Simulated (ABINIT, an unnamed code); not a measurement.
# Quasiparticle gap of ZnCdTeSe (zincblende [001] superlattice) (Pmm2) in ABINIT, part 3 of 3

Wanted: ground state, empty states, screening and self-energy for ZnCdTeSe (zincblende [001] superlattice) (Pmm2).

ABINIT 10.8.3; LDA and many-body steps on it, plane waves. Known limits of the many-body steps: not at the basis limit; mesh may overstate the screening; no spin-orbit coupling; coarse k mesh.

So far. Step 3 (Bands along the symmetry lines): The gap is 0.467 eV, as in the run before at this level. Step 4 (Empty states on the mesh, 4×4×2 mesh, 294 bands): On this mesh the gap is 0.467 eV.

The structure was built from a prototype and need not be the compound's stable phase.

### 5. Screening, 4×4×2 mesh, 135 bands, screening to 176.9 eV

The RPA dielectric matrix is built and inverted for each q.

This step: RPA screening on LDA, plane waves, norm-conserving pseudopotentials.

run.abi

```
acell 3*1.0 Angstrom
rprim 
  4.255382961394 0.000000000000 0.000000000000
  0.000000000000 4.206841292762 0.000000000000
  0.000000000000 0.000000000000 6.017789076836
ntypat 4
znucl 48 34 30 52
natom 4
typat 1 2 3 4
xred 
  0.000000000000 0.000000000000 0.143895198436
  0.500000000000 0.000000000000 0.394773256950
  0.500000000000 0.500000000000 0.608127872550
  0.000000000000 0.500000000000 0.851553511565
pp_dirpath "pseudos"
pseudos "Cd.upf, Se.upf, Zn.upf, Te.upf"
ecut 48
ngkpt 4 4 2
nshiftk 1
shiftk 0 0 0
kptopt 1
chksymbreak 0
istwfk *1
occopt 1
irdwfk 1
optdriver 3
nband 135
ecuteps 6.5
inclvkb 2
awtr 1
symchi 1
indata_prefix "in"
outdata_prefix "out"
tmpdata_prefix "tmp"
```

Command:

```
OMP_NUM_THREADS=1 mpirun -n 4 abinit run.abi > log
```

Numbers of over 12 decimals in the logs are rounded to 6 here.

The log of the run:

```text
.Version 10.8.3 of ABINIT. v10.8.2 released Aug 2026.

 Symmetries : space group Pm m 2 (# 25); Bravais oP (primitive ortho.)
[... echo of the input left out ...]
== DATASET  1 ==================================================================
-   mpi_nproc: 4, omp_nthreads: 1 (-1 if OMP is not activated)

--- !DatasetInfo
iteration_state: {dtset: 1, }
dimensions: {natom: 4, nkpt: 18, mband: 135, nsppol: 1, nspinor: 1, nspden: 1, mpw: 11595, }
cutoff_energies: {ecut:  48.0, pawecutdg:  -1.0, }
electrons: {nelect:   8.80000000E+01, charge:   0.00000000E+00, occopt:   1.00000000E+00, tsmear:   1.00000000E-02, }

 SCREENING: Calculation of the susceptibility and dielectric matrices

 Based on a program developped by R.W. Godby, V. Olevano, G. Onida, and L. Reining.
 Incorporated in ABINIT by V. Olevano, G.-M. Rignanese, and M. Torrent.
.Using double precision arithmetic ; gwpc =  8

[... cell and pseudopotentials left out ...]
--------------------------------------------------------------------------------

 ==== K-mesh for the wavefunctions ====
 Number of points in the irreducible wedge :    18
[... list of points left out ...]
 Together with  4 symmetry operations and time-reversal symmetry
 yields    32 points in the full Brillouin Zone.

 ==== Q-mesh for the screening function ====
 Number of points in the irreducible wedge :    18
[... list of points left out ...]
 Together with  4 symmetry operations and time-reversal symmetry
 yields    32 points in the full Brillouin Zone.

 setmesh: FFT mesh size selected  =    36x   36x   50
          total number of points  =        64800

 vcoul_init : cutoff-mode = AUXILIARY_FUNCTION
 q-points for optical limit:   1
     1)      0.000010    0.000020    0.000030

- screening: taking advantage of time-reversal symmetry
- Maximum band index for partially occupied states nbvw = 44
- Remaining bands to be divided among processors   nbcw = 91
- Number of bands treated by each node ~22

 Number of electrons calculated from density =   88.0000; Expected =   88.0000
 average of density, n =  0.121047
 r_s =    1.2541
 omega_plasma =   33.5608 [eV]

 calculating chi0 at frequencies [eV] :
  1    0.000000E+00    0.000000E+00
  2    0.000000E+00    3.356084E+01

--------------------------------------------------------------------------------
  q-point number  1        q = ( 0.000000, 0.000000, 0.000000) [r.l.u.]
--------------------------------------------------------------------------------
[... chi0 elements left out ...]
 For q-point:  0.000010 0.000020 0.000030
  dielectric constant =  46.8289
  dielectric constant without local fields =  48.7251

  Average fulfillment of the sum rule on Im[epsilon] for q-point    1 :     32.23  [%]
[... wings left out ...]
  q-point number  2        q = ( 0.250000, 0.000000, 0.000000) [r.l.u.]
--------------------------------------------------------------------------------
[... chi0 elements left out ...]
  Average fulfillment of the sum rule on Im[epsilon] for q-point    2 :     38.36  [%]

 [... 16 further q-points ...]
```

Numbers from this step:

- ε∞ with local fields, on this mesh, along the program's q direction: 46.83
- the same without local fields: 48.73
- plasma frequency: 33.56 eV
- plane waves in the screening matrix: 585

Local fields lower ε∞ by 4 %. On a Γ-centred mesh this coarse the value itself is usually too large, while a short band sum pulls it down.

### 6. Self-energy, 4×4×2 mesh, 135 bands, screening to 176.9 eV

The self-energy is evaluated for the states that the input lists, and the levels follow from it, in one-shot runs by the linearised quasiparticle equation.

This step: G0W0 on LDA, plane waves, norm-conserving pseudopotentials.

run.abi: that of step 5 with these lines changed.

```diff
@@ -25,8 +25,15 @@
 irdwfk 1
-optdriver 3
+optdriver 4
 nband 135
+gwcalctyp 0
+ecutsigx 48
+symsigma 1
+nkptgw 1
+kptgw 
+  0.0000000000 0.0000000000 0.0000000000
+bdgw 
+  43 46
 ecuteps 6.5
-inclvkb 2
-awtr 1
-symchi 1
+irdscr 1
+ppmodel 1
 indata_prefix "in"
```

The log of the run:

```text
.Version 10.8.3 of ABINIT. v10.8.2 released Aug 2026.

 Symmetries : space group Pm m 2 (# 25); Bravais oP (primitive ortho.)
[... echo of the input left out ...]
== DATASET  1 ==================================================================
-   mpi_nproc: 4, omp_nthreads: 1 (-1 if OMP is not activated)

--- !DatasetInfo
iteration_state: {dtset: 1, }
dimensions: {natom: 4, nkpt: 18, mband: 135, nsppol: 1, nspinor: 1, nspden: 1, mpw: 11595, }
cutoff_energies: {ecut:  48.0, pawecutdg:  -1.0, }
electrons: {nelect:   8.80000000E+01, charge:   0.00000000E+00, occopt:   1.00000000E+00, tsmear:   1.00000000E-02, }

 SIGMA: Calculation of the GW corrections

 Based on a program developped by R.W. Godby, V. Olevano, G. Onida, and L. Reining.
 Incorporated in ABINIT by V. Olevano, G.-M. Rignanese, and M. Torrent.
.Using double precision arithmetic ; gwpc =  8

[... cell and pseudopotentials left out ...]
--------------------------------------------------------------------------------

 ==== K-mesh for the wavefunctions ====
 Number of points in the irreducible wedge :    18
[... list of points left out ...]
 Together with  4 symmetry operations and time-reversal symmetry
 yields    32 points in the full Brillouin Zone.

 ==== Q-mesh for screening function ====
 Number of points in the irreducible wedge :    18
[... list of points left out ...]
 Together with  4 symmetry operations and time-reversal symmetry
 yields    32 points in the full Brillouin Zone.

 vcoul_init : cutoff-mode = AUXILIARY_FUNCTION
 q-points for optical limit:   1
     1)      0.000010    0.000020    0.000030
 setmesh: FFT mesh size selected  =    54x   50x   72
          total number of points  =       194400

 Number of electrons calculated from density =   88.0000; Expected =   88.0000
 average of density, n =  0.121047
 r_s =    1.2541
 omega_plasma =   33.5608 [eV]

 === KS Band Gaps ===
  >>>> For spin  1
   Minimum direct gap =   0.4671 [eV], located at k-point      :   0.0000  0.0000  0.0000
   Fundamental gap    =   0.4671 [eV], Top of valence bands at :   0.0000  0.0000  0.0000
                                       Bottom of conduction at :   0.0000  0.0000  0.0000
 SIGMA fundamental parameters:
 PLASMON POLE MODEL  1
 number of plane-waves for SigmaX                11551
 number of plane-waves for SigmaC and W            585
 number of plane-waves for wavefunctions         11551
 number of bands                                   135
 number of independent spin polarizations            1
 number of spinorial components                      1
 number of k-points in IBZ                          18
 number of q-points in IBZ                          18
 number of symmetry operations                       4
 number of k-points in BZ                           32
 number of q-points in BZ                           32
 number of frequencies for dSigma/dE                 9
 frequency step for dSigma/dE [eV]                0.25
 number of omega for Sigma on real axis              0
 max omega for Sigma on real axis  [eV]           0.00
 zcut for avoiding poles [eV]                     0.10

 EPSILON^-1 parameters (SCR file):
 dimension of the eps^-1 matrix on file            585
 dimension of the eps^-1 matrix used               585
 number of plane-waves for wavefunctions         11551
 number of bands                                   135
 number of q-points in IBZ                          18
 number of frequencies                               2
 number of real frequencies                          1
 number of imag frequencies                          1

 matrix elements of self-energy operator (all in [eV])

 Perturbative Calculation

--- !SelfEnergy_ee
iteration_state: {dtset: 1, }
kpoint     : [   0.000,    0.000,    0.000, ]
spin       : 1
KS_gap     :    0.467
QP_gap     :    1.289
Delta_QP_KS:    0.822
data: !SigmaeeData |
     Band     E0 <VxcDFT>   SigX SigC(E0)      Z dSigC/dE  Sig(E)    E-E0       E
       43   5.043 -16.021 -17.909   1.986   0.799  -0.252 -15.943   0.078   5.121
       44   5.219 -15.538 -17.355   1.890   0.799  -0.251 -15.480   0.058   5.276
       45   5.686 -13.075  -8.859  -3.132   0.812  -0.232 -12.195   0.880   6.566
       46   7.668 -11.132  -6.979  -3.444   0.814  -0.228 -10.555   0.577   8.245

== END DATASET(S) ==============================================================
================================================================================

 -outvars: echo values of variables after computation  --------
           etotal      0.0000000000E+00
            nband         135
             nkpt          18
          spgroup          25
 [... the other variables as echoed above ...]

 Calculation completed.
```

Numbers from this step:

```yaml
g0w0_gap_on_the_points_computed: 1.29 eV
starting_gap_on_the_mesh: 0.4669 eV
k_of_the_valence_top: 0, 0, 0
k_of_the_conduction_bottom: 0, 0, 0
z_at_the_valence_top: 0.799
z_at_the_conduction_bottom: 0.812
least_direct_g0w0_gap_on_the_computed_points: 1.29 eV
```

The gap on the mesh goes from 0.47 eV to 1.29 eV, a correction of +0.82 eV.

Limits: finite bands, cutoff and mesh; no spin-orbit coupling; coarse k mesh. v1 is the top filled band, c1 the lowest empty one. The levels before and after the correction (eV, zero at the valence-band top of each column):

```csv
,conduction bottom,valence top
Kohn-Sham,0.47,0.00
G0W0,1.29,0.00
```

```
           level  energy (eV)
Kohn-Sham   Γ v2       -0.176
Kohn-Sham   Γ v1        0.000
Kohn-Sham   Γ c1        0.467
Kohn-Sham   Γ c2        2.449
     G0W0   Γ v2       -0.155
     G0W0   Γ v1        0.000
     G0W0   Γ c1        1.290
     G0W0   Γ c2        2.969
```

### 8. Summary of results

| Item | Value |
| --- | --- |
| LDA gap | 0.47 eV, direct |
| G0W0 gap on the mesh | 1.29 eV |
| GW settings | 4×4×2 mesh, 135 bands, screening to 176.9 eV, Godby-Needs plasmon pole |
| known limits | not at the basis limit; mesh may overstate the screening; no spin-orbit coupling; coarse k mesh |

What this shows: G0W0 moves the gap on the mesh from 0.47 eV to 1.29 eV (+0.82 eV), with Z of 0.80 and 0.81 at the edges. Local fields lower the RPA ε∞ on this mesh from 48.73 to 46.83; a Γ-centred mesh this coarse tends to raise both, most where the direct gap is narrow, while a short band sum lowers them. Only 1 of the mesh's irreducible points was corrected, so a valley elsewhere could overtake. Bands and cutoff are finite, so the gap is not at the basis limit. The miss can reach some tenths of an eV and take either sign; the mesh is an error of its own. In the G0W0 run levels were corrected at 1 k point alone, so a gap called «on the mesh» is the least over those, and an edge elsewhere would be missed. The 4×4×2 mesh is coarse for this cell, which bears on the long-range parts of exchange and screening. The RPA ε∞ on this mesh reaches over 25; with a narrow direct gap a coarse mesh can overstate it, and the correction is then too small. The many-body steps are scalar-relativistic: spin-orbit coupling is not in them.

[Paths, hosts, dates, memory and timing lines, banners, echoed tables and standing remarks are left out of the program output.]

[Logs are printed without paths, hosts, clocks, repeated set-up lines and the standing remarks that a program may print on its own settings, such as how far it seeks lower states.]

[Runs of the session that timed out or met a known fault of the program may be left out.]

[Hosts, paths, dates, database ids (printed as entryN), source tags and the programs' standing remarks are cut or masked in the printed files.]

[G0W0 gaps are taken among the corrected bands and points alone; a level outside them can change the order at an edge.]

[Where the unnamed code stands beside ABINIT at settings called matched, ABINIT's density can come from a denser mesh and the files from another edition; pairs whose starting gaps differed by over 0.03 eV were left out, so agreement reads better than it is.]
